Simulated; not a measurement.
# Lattice dynamics of GaH3 (model cell, started as ReO3 type), part 2 of 2

The cell of GaH3 (model cell, started as ReO3 type) is at rest. What are its phonons? After the zone centre comes a 2×2×2 q mesh on a 10×10×10 k mesh.

DFT LDA, scalar-relativistic, plane waves, PAW.

So far, highest frequency on the path or at a solved wavevector (cm⁻¹): step 3 (the dispersion) 1836.

The structure was built from a prototype and need not be the compound's stable phase.

### Step 4. Isotope substitution, element Ga, natural mass 69.723 amu

An isotope changes the mass and not the force constants, so no new electronic calculation is needed; the shifts show which modes move this element.

The same force constants with the mass of Ga changed from 69.723 to 70.925 u (phonopy, no LO-TO term). Both lists are sorted by frequency; levels can cross, so a row need not hold one and the same mode. Modes under 3 cm⁻¹ are left out. Isotope shifts, by row, the first 40 of 45 rows:

```csv
q,rank,natural mass (cm⁻¹),changed mass (cm⁻¹)
0 0 0,4,345.4,345.3
0 0 0,5,345.4,345.3
0 0 0,6,345.4,345.3
0 0 0,7,473.2,473.2
0 0 0,8,473.2,473.2
0 0 0,9,473.2,473.2
0 0 0,10,1674,1674
0 0 0,11,1674,1674
0 0 0,12,1674,1674
0 0 -0.5,1,61.65,61.13
0 0 -0.5,2,61.65,61.13
0 0 -0.5,3,222.2,220.3
0 0 -0.5,4,414,414
0 0 -0.5,5,414,414
0 0 -0.5,6,503.1,503.1
0 0 -0.5,7,601.5,601.5
0 0 -0.5,8,601.5,601.5
0 0 -0.5,9,645.9,645.8
0 0 -0.5,10,1511,1511
0 0 -0.5,11,1657,1657
0 0 -0.5,12,1657,1657
0 -0.5 -0.5,1,-121.2,-121.2
0 -0.5 -0.5,2,74.26,73.64
0 -0.5 -0.5,3,228.9,226.9
0 -0.5 -0.5,4,228.9,226.9
0 -0.5 -0.5,5,580,579.9
0 -0.5 -0.5,6,580,579.9
0 -0.5 -0.5,7,606.6,606.6
0 -0.5 -0.5,8,606.6,606.6
0 -0.5 -0.5,9,797.8,797.8
0 -0.5 -0.5,10,1038,1038
0 -0.5 -0.5,11,1638,1638
0 -0.5 -0.5,12,1742,1742
-0.5 -0.5 -0.5,1,-69.4,-69.4
-0.5 -0.5 -0.5,2,-69.4,-69.4
-0.5 -0.5 -0.5,3,-69.4,-69.4
-0.5 -0.5 -0.5,4,246.4,244.3
-0.5 -0.5 -0.5,5,246.4,244.3
-0.5 -0.5 -0.5,6,246.4,244.3
-0.5 -0.5 -0.5,7,762.4,762.4
```

A mode of this element alone would shift by -0.85 %. The highest zone-centre frequency without the field goes from 1674.1 to 1674.1 cm⁻¹ (-0.0 %). The product of the frequency ratios over all optical modes at Γ is 0.999; the product rule, (m/m′)^(3k/2) (M′/M)^(3/2) with k = 1 such atoms and M the mass of the cell, gives 0.999.

### Step 5. Another isotope, element H, natural mass 1.008 amu

The same for H, from 1.01 to 2.01 u.

The same force constants with the mass of H changed from 1.008 to 2.014 u (phonopy, no LO-TO term). Both lists are sorted by frequency; levels can cross, so a row need not hold one and the same mode. Modes under 3 cm⁻¹ are left out. Isotope shifts, by row, the first 40 of 45 rows:

```
             q  rank  natural mass (cm⁻¹)  changed mass (cm⁻¹)
         0 0 0     4                345.4                248.7
         0 0 0     5                345.4                248.7
         0 0 0     6                345.4                248.7
         0 0 0     7                473.2                334.7
         0 0 0     8                473.2                334.7
         0 0 0     9                473.2                334.7
         0 0 0    10                 1674                 1188
         0 0 0    11                 1674                 1188
         0 0 0    12                 1674                 1188
      0 0 -0.5     1                61.65                61.27
      0 0 -0.5     2                61.65                61.27
      0 0 -0.5     3                222.2                220.3
      0 0 -0.5     4                  414                293.9
      0 0 -0.5     5                  414                293.9
      0 0 -0.5     6                503.1                355.9
      0 0 -0.5     7                601.5                425.6
      0 0 -0.5     8                601.5                425.6
      0 0 -0.5     9                645.9                460.7
      0 0 -0.5    10                 1511                 1069
      0 0 -0.5    11                 1657                 1175
      0 0 -0.5    12                 1657                 1175
   0 -0.5 -0.5     1               -121.2               -85.78
   0 -0.5 -0.5     2                74.26                74.07
   0 -0.5 -0.5     3                228.9                226.9
   0 -0.5 -0.5     4                228.9                226.9
   0 -0.5 -0.5     5                  580                413.9
   0 -0.5 -0.5     6                  580                413.9
   0 -0.5 -0.5     7                606.6                429.1
   0 -0.5 -0.5     8                606.6                429.1
   0 -0.5 -0.5     9                797.8                564.4
   0 -0.5 -0.5    10                 1038                734.5
   0 -0.5 -0.5    11                 1638                 1162
   0 -0.5 -0.5    12                 1742                 1232
-0.5 -0.5 -0.5     1                -69.4                -49.1
-0.5 -0.5 -0.5     2                -69.4                -49.1
-0.5 -0.5 -0.5     3                -69.4                -49.1
-0.5 -0.5 -0.5     4                246.4                246.4
-0.5 -0.5 -0.5     5                246.4                246.4
-0.5 -0.5 -0.5     6                246.4                246.4
-0.5 -0.5 -0.5     7                762.4                539.3
```

A mode of this element alone would shift by -29.26 %. The highest zone-centre frequency without the field goes from 1674.1 to 1187.6 cm⁻¹ (-29.1 %). The product of the frequency ratios over all optical modes at Γ is 0.047; the product rule, (m/m′)^(3k/2) (M′/M)^(3/2) with k = 3 such atoms and M the mass of the cell, gives 0.047.

### Step 6. Summary of results

```yaml
space_group_within_0p01_a: Pm-3m
volume_per_atom: 10.2 Å³
electronic_character: no gap on this mesh
highest_optical_mode_at_the_zone_centre_no_lo_to_term: 1674 cm⁻¹
lowest_optical_zone_centre_mode: 345 cm⁻¹
lowest_mode_on_the_q_mesh_acoustic_modes_at_gamma_apart: -121 cm⁻¹
highest_frequency_on_the_path_or_at_a_solved_wavevector: 1836 cm⁻¹
imaginary_modes_on_the_2x2x2_q_mesh: yes
```

What this shows: Modes are clearly imaginary (beyond 10i cm⁻¹) at 2 of the 4 irreducible wavevectors, most at q = (0, -0.5, -0.5) (121.2i cm⁻¹), so this structure is not a minimum of the energy. The optical modes at Γ span 345 to 1674 cm⁻¹. The highest mode in this list at Γ, 1674.1 cm⁻¹, is mostly motion of H (99 % of the kinetic energy). The q mesh stands for a supercell only 6.9 Å across, so branches between the solved wavevectors are rough. With no gap, or one that is small against the smearing, the frequencies hang on the k mesh and the smearing, most of all near Kohn anomalies. The starting cell was built on a prototype and not taken from a measurement, so the phase need not exist. These are harmonic frequencies at zero temperature: anharmonic shifts, linewidths and thermal expansion are left out.

Measured cost of this study's runs, whether or not they are used above (LDA, GaH3, cutoff 420 eV), all on 4 threads of Arm Neoverse V2, shared host:

| run | atoms | k-mesh | q-mesh | runs | wall time |
| --- | --- | --- | --- | --- | --- |
| SCF | 4 | 6×6×6 | – | 1 | 0.41 s |
| cell relaxation | 4 | 6×6×6 | – | 1 | 1.9 s |
| cell relaxation | 4 | 10×10×10 | – | 2 | 1.3 s each |
| DFPT phonons | 4 | 10×10×10 | – | 1 | 6.9 s |
| DFPT phonons | 4 | 10×10×10 | 2×2×2 | 1 | 29 s |
| SCF | 8 | 10×6×6 | – | 8 | 1.3 to 1.6 s each |
| cell relaxation | 8 | 10×6×6 | – | 1 | 16 s |
| cell relaxation | 8 | 8×8×10 | – | 1 | 7.8 s |
| DFPT phonons | 8 | 8×8×10 | – | 1 | 44 s |
| SCF | 8 | 10×10×10 | – | 21 | 1.3 to 4.3 s each |
| cell relaxation | 8 | 10×10×10 | – | 5 | 5.3 to 72 s each |
| DFPT phonons | 8 | 10×10×10 | – | 2 | 2.2 to 3 min each |
| cell relaxation | 8 | 9×9×9 | – | 1 | 5.2 s |
| DFPT phonons | 8 | 9×9×9 | – | 1 | 67 s |

[Logs are printed without paths, hosts, clocks, repeated set-up lines and the standing remarks that a program may print on its own settings, such as how far it seeks lower states.]

[Hosts, paths, dates, database ids (printed as entryN), source tags and the programs' standing remarks are cut or masked in the printed files.]
